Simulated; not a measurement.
# What other settings do to the phonons of Zr2NF2 monolayer, part 2 of 2

Aim: a phonon run on Zr2NF2 monolayer at the usual settings, then tests of other inputs against it.

DFT PBEsol, scalar-relativistic, plane waves, PAW.

So far, highest frequency on the path or at a solved wavevector (cm⁻¹): step 3 (phonons on a q mesh) 635.

## 5. Test: Methfessel-Paxton smearing 0.05 eV

The change under test: Methfessel-Paxton smearing 0.05 eV. Smearing changes how the states near the Fermi level or the gap screen a displacement. Against the base run the input also has a 2×2×1 q mesh.

The input, input.yaml:

```yaml
crystal:
  lattice:
    - [3.2561673564, 0.0, 0.0]
    - [-1.6280836782, 2.8199236496, 0.0]
    - [0.0, 0.0, 33.2]
  atoms:
    - { symbol: "N", position: [0.0, 0.0, 0.3012048193] }
    - { symbol: Zr, position: [0.3333333333, 0.6666666667, 0.3360669235] }
    - { symbol: Zr, position: [0.6666666667, 0.3333333333, 0.2663427151] }
    - { symbol: F, position: [0.6666666667, 0.3333333333, 0.3755690057] }
    - { symbol: F, position: [0.3333333333, 0.6666666667, 0.2268406329] }
  periodic: [true, true, false]
kpoints:
  mp_grid: { grid: [12, 12, 1] }
hamiltonian:
  xc: pbesol
scf:
  occupations: { method: methfessel_paxton, width: 0.05 }
output:
  eigenvalues: true
phonons:
  method: dfpt
  qmesh: [2, 2, 1]
  temperatures: { t_max: 1000, t_step: 50 }
  qpath:
    path:
      - [0.0, 0.0, 0.0]
      - [0.5, 0.0, 0.0]
      - [0.33333333, 0.33333333, 0.0]
      - [0.0, 0.0, 0.0]
    npoints: 10
```

On the command line:

```console
$ dft run input.yaml --threads 8 --pin off --max-ram 14336MiB --backend cpu --events-out ev --progress --plain --runs-dir out
```

Numbers of over 12 decimals in the logs are rounded to 6 here.

The log of the run:

```text
[...]
Crystal: 5 atoms, lattice volume = 304.847 Å³
Basis set: ecut = 420 eV, 6063 PW (Γ), exchange–correlation on 48×48×450 points (8 copies of the dense FFT grid, shifted against one another)
Bands: 27, of which v1, the nominal top of the filled ones, is band 22 counted from 1 (21 counted from 0)
Symmetry: 12 space group operations
k-points: 19 of 144 (irreducible under 6 space group operations, time reversal used)
[...]
SCF iter   1: F=—  HF=-10243.873160 eV  |F-HF|=—  |Δ(HF+E_count)|=         —  Δρ=5.41e-3  dr2=7.15e-2  ethr=1.77e-3  ⟨swp⟩=12.2  Hψ=3713  notcnv=0
[...]
SCF iter  12: F=-10243.857701 eV  HF=-10243.857701 eV  |F-HF|=3.64e-12  |Δ(HF+E_count)|=  1.82e-11  S|Δr|=    0.00e0  Δρ=1.51e-8  dr2=6.14e-13  ethr=1.00e-12  ⟨swp⟩=8.6  Hψ=2906  notcnv=0
SCF 1 converged in 12 iterations: F = -10243.857701 eV  dr2 = 6.14e-13
[...]
SCF converged after 12 iterations
[...]
Free energy (F): -10243.857701 eV
[...]
Internal energy: -10243.855653 eV  (E = F + TS)
E sigma→0 (E₀):  -10243.857189 eV
Entropy (-TS):   -0.002048 eV (-0.410 meV/atom)
Fermi energy:    -3.521391 eV
[...]
--- Band table (eV; the first three rows and the last of 19) ---
  k-point 0: bands = [... 18 lower, -8.9515, -8.9515, -4.0888, -4.0888, -3.2626, -2.3158, -2.2265, -1.1819, ... 1 higher]
  k-point 1: bands = [... 18 lower, -9.0775, -8.9757, -4.3620, -3.9426, -3.2765, -2.0527, -1.9954, -1.6593, ... 1 higher]
  k-point 2: bands = [... 18 lower, -9.2076, -9.0157, -4.9113, -3.5239, -3.2674, -1.9717, -1.7198, -1.3878, ... 1 higher]
  k-point 18: bands = [... 18 lower, -9.3865, -8.9836, -3.6953, -3.5254, -3.5254, -1.2657, -0.6289, -0.6289, ... 1 higher]
[...]
ASR residual: 3.086e-5 → 0.000e0 eV/Å²; symmetrization residual: 5.706e-6 eV/Å²
[...]
ASR residual per site (eV/Å²): 3.09e-5 5.06e-6 7.10e-6 1.27e-5 1.07e-5
[...]
--- Phonons (arbitrary-q DFPT): 2 irreducible q on the 2×2×1 mesh ---
[...]
interpolated dispersion: 31 rows × 15 modes
[...]
zero-point energy: 0.269576 eV/cell   skipped modes (ω ≤ 0): 3   left out of the sums: 4.13e-4 of the cell's modes: C_V's classical limit lies that fraction below 3 k_B per atom; for a crystal, a wire or a layer, F and S can be off by more, and a phonons.interpolated_qmesh denser along its periods is the remedy for the sampling
```

It took 2.4 min on 8 threads of Arm Neoverse V2, shared host; peak memory 1.7 GiB; 16 min of CPU time.

Numbers from this step:

| Property | Result |
| --- | --- |
| sum-rule residual before enforcement | 3.09e-5 eV/Å² |
| lowest frequency on the path | 0 cm⁻¹ |
| highest frequency on the path or at a solved wavevector | 633.1 cm⁻¹ |
| mean frequency | 289.9 cm⁻¹ |
| highest optical mode at the zone centre (no LO-TO term) | 633.1 cm⁻¹ |
| lowest optical zone-centre mode | 159.6 cm⁻¹ |
| lowest mode on the q mesh (acoustic modes at Γ apart) | 131.8 cm⁻¹ |
| zero-point energy per atom | 53.92 meV |
| heat capacity at 300 K | 20.77 J/(mol atoms K) |
| vibrational entropy at 300 K | 23.13 J/(mol atoms K) |
| edges of the widest gap between branches, on path and mesh | 268.1, 340.9 cm⁻¹ |

Frequencies (cm⁻¹) solved at each irreducible wavevector; negative means imaginary. Frequencies by wavevector, by row:

```
q in reciprocal lattice units  star  mode 1  mode 2  mode 3  mode 4  mode 13  mode 14  mode 15
                        0 0 0     1       0       0       0   159.6    495.9    633.1    633.1
                     0 -0.5 0     3   131.8   141.9     152   179.7    513.4    589.4    615.9
```

Patterns of degenerate modes are one choice out of their space. The modes at Γ (shares of kinetic energy by element, %):

```
mode  frequency (cm⁻¹)  symmetry  N %  Zr %  F %
   1               0.0  acoustic    6    78   16
   2               0.0  acoustic    6    78   16
   3               0.0  acoustic    6    78   16
   4             159.6        Eg    0    83   17
   5             159.6        Eg    0    83   17
   6             227.8       A1g    0    66   34
   7             228.7        Eg    0    17   83
   8             228.7        Eg    0    17   83
   9             255.1        Eu    1    15   84
  10             255.1        Eu    1    15   84
  11             375.6       A2u   18     8   74
  12             433.1       A1g    0    34   66
  13             495.9       A2u   76    15    9
  14             633.1        Eu   93     7    0
  15             633.1        Eu   93     7    0
```

With Methfessel-Paxton smearing 0.05 eV the modes at Γ move by up to 21.9 cm⁻¹.

## 6. Test: a typed displacement of 0.08 Å

The change under test: a typed displacement of 0.08 Å. A short step drowns in force noise and a long one picks up anharmonic terms. Against the base run the input also has finite displacements, to which this key belongs, in place of linear response, in the unit cell.

input.yaml, the sections that differ from step 5:

```yaml
scf:
  occupations: { method: methfessel_paxton, width: 0.15 }
phonons:
  method: fd
  supercell: [1, 1, 1]
  amplitude: 0.08
# crystal, kpoints, hamiltonian, output: as in step 5
```

The log of the run:

```text
[...]
Crystal: 5 atoms, lattice volume = 304.847 Å³
Basis set: ecut = 420 eV, 6063 PW (Γ), exchange–correlation on 48×48×450 points (8 copies of the dense FFT grid, shifted against one another)
Bands: 27, of which v1, the nominal top of the filled ones, is band 22 counted from 1 (21 counted from 0)
Symmetry: 12 space group operations
k-points: 19 of 144
[...]
SCF iter   1: F=—  HF=-10243.877482 eV  |F-HF|=—  |Δ(HF+E_count)|=         —  Δρ=5.36e-3  dr2=6.99e-2  ethr=1.77e-3  ⟨swp⟩=10.7  Hψ=3592  notcnv=0
[...]
SCF iter   8: F=-10243.862180 eV  HF=-10243.862180 eV  |F-HF|=1.56e-8  |Δ(HF+E_count)|=   5.74e-8  S|Δr|=    0.00e0  Δρ=5.44e-7  dr2=8.34e-10  ethr=2.33e-12  ⟨swp⟩=14.3  Hψ=4045  notcnv=0
SCF 1 converged in 8 iterations: F = -10243.862180 eV  dr2 = 8.34e-10
[...]
Symmetry: 2 space group operations
k-points: 43 of 144 (time reversal used)
[...]
iter 1 solved again at ethr=6.10e-5 eV; its pass at ethr=3.10e-3 eV (dr2=2.62e-2 eV) is discarded
[...]
SCF iter   9: F=-10243.800705 eV  HF=-10243.800705 eV  |F-HF|=1.40e-10  |Δ(HF+E_count)|=  5.68e-10  S|Δr|=    0.00e0  Δρ=7.55e-8  dr2=1.23e-11  ethr=1.00e-12  ⟨swp⟩=4.9  Hψ=6776  notcnv=0
SCF 2 converged in 9 iterations: F = -10243.800705 eV  dr2 = 1.23e-11
Symmetry: 6 space group operations
k-points: 19 of 144 (time reversal used)
[...]
SCF iter   9: F=-10243.823492 eV  HF=-10243.823492 eV  |F-HF|=4.67e-10  |Δ(HF+E_count)|=   2.12e-9  S|Δr|=    0.00e0  Δρ=1.06e-7  dr2=3.27e-11  ethr=1.00e-12  ⟨swp⟩=5.9  Hψ=3045  notcnv=0
SCF 3 converged in 9 iterations: F = -10243.823492 eV  dr2 = 3.27e-11
[...]
SCF iter   9: F=-10243.823492 eV  HF=-10243.823492 eV  |F-HF|=2.40e-10  |Δ(HF+E_count)|=   1.38e-9  S|Δr|=    0.00e0  Δρ=5.78e-8  dr2=8.39e-12  ethr=1.00e-12  ⟨swp⟩=6.9  Hψ=2447  notcnv=0
SCF 4 converged in 9 iterations: F = -10243.823492 eV  dr2 = 8.39e-12
[...]
SCF iter   9: F=-10243.841454 eV  HF=-10243.841454 eV  |F-HF|=2.44e-10  |Δ(HF+E_count)|=   9.23e-9  S|Δr|=    0.00e0  Δρ=1.30e-7  dr2=3.83e-11  ethr=1.00e-12  ⟨swp⟩=8.1  Hψ=6326  notcnv=0
SCF 5 converged in 9 iterations: F = -10243.841454 eV  dr2 = 3.83e-11
[...]
SCF iter   8: F=-10243.845578 eV  HF=-10243.845578 eV  |F-HF|=1.82e-11  |Δ(HF+E_count)|=   1.84e-9  S|Δr|=    0.00e0  Δρ=7.85e-8  dr2=1.33e-11  ethr=1.00e-12  ⟨swp⟩=7.9  Hψ=6115  notcnv=0
SCF 6 converged in 8 iterations: F = -10243.845578 eV  dr2 = 1.33e-11
[...]
SCF iter   9: F=-10243.812930 eV  HF=-10243.812930 eV  |F-HF|=1.21e-9  |Δ(HF+E_count)|=   1.78e-8  S|Δr|=    0.00e0  Δρ=1.62e-7  dr2=4.93e-11  ethr=1.00e-12  ⟨swp⟩=5.5  Hψ=7306  notcnv=0
SCF 7 converged in 9 iterations: F = -10243.812930 eV  dr2 = 4.93e-11
[...]
SCF iter   8: F=-10243.806381 eV  HF=-10243.806381 eV  |F-HF|=1.76e-9  |Δ(HF+E_count)|=   1.79e-8  S|Δr|=    0.00e0  Δρ=1.62e-7  dr2=7.44e-11  ethr=1.00e-12  ⟨swp⟩=8.7  Hψ=6647  notcnv=0
SCF 8 converged in 8 iterations: F = -10243.806381 eV  dr2 = 7.44e-11
the harmonic batch is solved at displacements of 0.02 Å and a dr2 threshold of 1.0e-9 eV too, to whose constants those of the typed 0.08 Å and 1.0e-9 eV are held (scf.occupations.method, Limitations)
[...]
SCF 9 converged in 8 iterations: F = -10243.862180 eV  dr2 = 8.34e-10
[...]
SCF 10 converged in 7 iterations: F = -10243.858333 eV  dr2 = 2.67e-11
[...]
SCF 11 converged in 8 iterations: F = -10243.859773 eV  dr2 = 2.33e-11
[...]
SCF 12 converged in 8 iterations: F = -10243.859773 eV  dr2 = 1.70e-11
[...]
SCF 13 converged in 8 iterations: F = -10243.860993 eV  dr2 = 2.69e-11
[...]
SCF 14 converged in 8 iterations: F = -10243.861057 eV  dr2 = 1.66e-11
[...]
SCF 15 converged in 8 iterations: F = -10243.858909 eV  dr2 = 6.26e-11
[...]
SCF iter   8: F=-10243.858813 eV  HF=-10243.858813 eV  |F-HF|=1.41e-9  |Δ(HF+E_count)|=   2.84e-8  S|Δr|=    0.00e0  Δρ=1.82e-7  dr2=7.83e-11  ethr=1.00e-12  ⟨swp⟩=8.5  Hψ=6758  notcnv=0
SCF 16 converged in 8 iterations: F = -10243.858813 eV  dr2 = 7.83e-11
WARN: the harmonic batch is taken at displacements of 0.02 Å and a dr2 threshold of 1.0e-9 eV from here on, in place of the typed 0.08 Å and 1.0e-9 eV, a step that its levels, its solves or its constants may not bear out (scf.occupations.method, Limitations); of what is allowed (1 % of a squared frequency or a pattern's product, and what the solves leave) the two part by 8.49
[...]
SCF iter   1: F=—  HF=-10243.877482 eV  |F-HF|=—  |Δ(HF+E_count)|=         —  Δρ=5.36e-3  dr2=6.99e-2  ethr=1.77e-3  ⟨swp⟩=10.7  Hψ=3592  notcnv=0
[...]
SCF iter   8: F=-10243.862180 eV  HF=-10243.862180 eV  |F-HF|=1.56e-8  |Δ(HF+E_count)|=   5.74e-8  S|Δr|=    0.00e0  Δρ=5.44e-7  dr2=8.34e-10  ethr=2.33e-12  ⟨swp⟩=14.3  Hψ=4045  notcnv=0
SCF 17 converged in 8 iterations: F = -10243.862180 eV  dr2 = 8.34e-10
[...]
SCF iter   7: F=-10243.861218 eV  HF=-10243.861218 eV  |F-HF|=8.00e-11  |Δ(HF+E_count)|=   2.67e-9  S|Δr|=    0.00e0  Δρ=9.99e-8  dr2=1.62e-11  ethr=1.00e-12  ⟨swp⟩=6.7  Hψ=5056  notcnv=0
SCF 18 converged in 7 iterations: F = -10243.861218 eV  dr2 = 1.62e-11
[...]
SCF iter   7: F=-10243.861579 eV  HF=-10243.861579 eV  |F-HF|=1.83e-9  |Δ(HF+E_count)|=   1.76e-8  S|Δr|=    0.00e0  Δρ=1.53e-7  dr2=6.49e-11  ethr=1.00e-12  ⟨swp⟩=8.3  Hψ=2984  notcnv=0
SCF 19 converged in 7 iterations: F = -10243.861579 eV  dr2 = 6.49e-11
[...]
SCF iter   7: F=-10243.861579 eV  HF=-10243.861579 eV  |F-HF|=2.16e-9  |Δ(HF+E_count)|=   1.88e-8  S|Δr|=    0.00e0  Δρ=1.74e-7  dr2=7.07e-11  ethr=1.00e-12  ⟨swp⟩=8.3  Hψ=2951  notcnv=0
SCF 20 converged in 7 iterations: F = -10243.861579 eV  dr2 = 7.07e-11
[...]
SCF iter   7: F=-10243.861887 eV  HF=-10243.861887 eV  |F-HF|=6.13e-10  |Δ(HF+E_count)|=   9.44e-9  S|Δr|=    0.00e0  Δρ=1.60e-7  dr2=8.25e-11  ethr=1.00e-12  ⟨swp⟩=5.7  Hψ=7186  notcnv=0
SCF 21 converged in 7 iterations: F = -10243.861887 eV  dr2 = 8.25e-11
[...]
SCF iter   7: F=-10243.861895 eV  HF=-10243.861895 eV  |F-HF|=5.07e-10  |Δ(HF+E_count)|=   8.06e-9  S|Δr|=    0.00e0  Δρ=1.33e-7  dr2=5.16e-11  ethr=1.00e-12  ⟨swp⟩=7.8  Hψ=6374  notcnv=0
SCF 22 converged in 7 iterations: F = -10243.861895 eV  dr2 = 5.16e-11
[...]
SCF iter   8: F=-10243.861355 eV  HF=-10243.861355 eV  |F-HF|=5.40e-10  |Δ(HF+E_count)|=   8.13e-9  S|Δr|=    0.00e0  Δρ=8.88e-8  dr2=1.37e-11  ethr=1.00e-12  ⟨swp⟩=7.3  Hψ=6039  notcnv=0
SCF 23 converged in 8 iterations: F = -10243.861355 eV  dr2 = 1.37e-11
[...]
SCF iter   8: F=-10243.861344 eV  HF=-10243.861344 eV  |F-HF|=5.80e-10  |Δ(HF+E_count)|=   7.19e-9  S|Δr|=    0.00e0  Δρ=8.45e-8  dr2=1.28e-11  ethr=1.00e-12  ⟨swp⟩=7.3  Hψ=5973  notcnv=0
SCF 24 converged in 8 iterations: F = -10243.861344 eV  dr2 = 1.28e-11
the harmonic batch is taken at displacements of 0.01 Å and a dr2 threshold of 1.0e-9 eV from here on, in place of 0.02 Å and 1.0e-9 eV, a step that its levels, its solves or its constants may not bear out (scf.occupations.method, Limitations); of what is allowed (1 % of a squared frequency or a pattern's product, and what the solves leave) the two part by 0.75
SCF converged after 8 iterations
[...]
Free energy (F): -10243.862180 eV
[...]
Internal energy: -10243.857294 eV  (E = F + TS)
E sigma→0 (E₀):  -10243.860959 eV
Entropy (-TS):   -0.004886 eV (-0.977 meV/atom)
Fermi energy:    -3.495902 eV
[...]
--- Forces (eV/Å), atoms counted from 1 ---
  atom   1  N      0.00000000     0.00000000     0.00000000
  atom   2  Zr     0.00000000     0.00000000    -0.00000899
  atom   3  Zr     0.00000000    -0.00000000     0.00000899
  atom   4  F     -0.00000000    -0.00000000    -0.00001123
  atom   5  F      0.00000000     0.00000000     0.00001123
  max |Σ_I F_I| component: 4.63e-18 eV/Å
--- Band table (eV; the first three rows and the last of 19) ---
  k-point 0: bands = [... 18 lower, -8.9482, -8.9482, -4.0860, -4.0860, -3.2611, -2.3146, -2.2254, -1.1795, ... 1 higher]
  k-point 1: bands = [... 18 lower, -9.0742, -8.9724, -4.3593, -3.9398, -3.2748, -2.0518, -1.9941, -1.6575, ... 1 higher]
  k-point 2: bands = [... 18 lower, -9.2052, -9.0123, -4.9086, -3.5211, -3.2656, -1.9700, -1.7187, -1.3866, ... 1 higher]
  k-point 18: bands = [... 18 lower, -9.3831, -8.9808, -3.6931, -3.5225, -3.5225, -1.2640, -0.6269, -0.6269, ... 1 higher]
--- Phonons: 7 displaced members + reference (amplitude 0.01 Å, Σ member SCF iterations 51) ---
  symmetry images taken by strict's conditions (phonons.symmetry_images: auto; settled by no image being taken that strict refuses)
  ASR residual: 8.244e-4 → 0.000e0 eV/Å²; symmetrization residual: 8.280e-4 eV/Å²
  largest component of a force at the reference: 1.1e-5 eV/Å
  ASR residual per site (eV/Å²): 8.24e-4 6.08e-4 6.08e-4 4.27e-4 4.27e-4
[...]
```

Run time: 79 s. Hardware: 8 threads; peak memory 0.86 GiB; 9.2 min of CPU time.

Numbers from this step:

| Property | Result |
| --- | --- |
| sum-rule residual before enforcement | 8.24e-4 eV/Å² |
| highest optical mode at the zone centre (no LO-TO term) | 633.6 cm⁻¹ |
| lowest optical zone-centre mode | 162.6 cm⁻¹ |

Patterns of degenerate modes are one choice out of their space. The modes at Γ (shares of kinetic energy by element, %):

```
mode  frequency (cm⁻¹)  symmetry  N %  Zr %  F %
   1               0.0  acoustic    6    78   16
   2               0.0  acoustic    6    78   16
   3               0.0  acoustic    6    78   16
   4             162.6        Eg    0    77   23
   5             162.6        Eg    0    77   23
   6             237.6       A1g    0    64   36
   7             248.1        Eg    0    23   77
   8             248.1        Eg    0    23   77
   9             255.3        Eu    1    15   84
  10             255.3        Eu    1    15   84
  11             397.6       A2u    9    11   80
  12             438.0       A1g    0    36   64
  13             508.0       A2u   85    12    3
  14             633.6        Eu   93     7    0
  15             633.6        Eu   93     7    0
```

With finite displacements and a typed displacement of 0.08 Å in place of linear response, the modes at Γ move by up to 0.3 cm⁻¹. The program judged the typed step too long and went on with 0.01 Å, as its log says.

## 7. Summary of results

| Quantity | Value |
| --- | --- |
| highest optical mode at the zone centre (no LO-TO term), base | 634 cm⁻¹ |
| lowest optical zone-centre mode, base | 163 cm⁻¹ |
| highest optical mode at the zone centre (no LO-TO term), Methfessel-Paxton smearing 0.05 eV | 633 cm⁻¹ |
| lowest optical zone-centre mode, Methfessel-Paxton smearing 0.05 eV | 160 cm⁻¹ |
| highest optical mode at the zone centre (no LO-TO term), a typed displacement of 0.08 Å | 634 cm⁻¹ |
| lowest optical zone-centre mode, a typed displacement of 0.08 Å | 163 cm⁻¹ |

Of the tests that ran, the largest move (21.9 cm⁻¹) comes with Methfessel-Paxton smearing 0.05 eV. With Raman on, field off the run was refused at the start: Raman tensors without the field response. With Methfessel-Paxton smearing 0.05 eV the modes at Γ move by up to 21.9 cm⁻¹. With finite displacements and a typed displacement of 0.08 Å in place of linear response, the modes at Γ move by up to 0.3 cm⁻¹. The program judged the typed step too long and went on with 0.01 Å, as its log says. With no gap, or one that is small against the smearing, the frequencies hang on the k mesh and the smearing, most of all near Kohn anomalies. The phonon runs are without spin polarisation, although the cell has an odd electron count. In a sheet or slab the interpolated bending branch near Γ is rough, since the rotational sum rule isn't imposed. The starting cell was built on a prototype and not taken from a measurement. These are harmonic frequencies at zero temperature: anharmonic shifts, linewidths and thermal expansion are left out.

[Logs are printed without paths, hosts, clocks, repeated set-up lines and the standing remarks that a program may print on its own settings, such as how far it seeks lower states.]

[Hosts, paths, dates, database ids (printed as entryN), source tags and the programs' standing remarks are cut or masked in the printed files.]
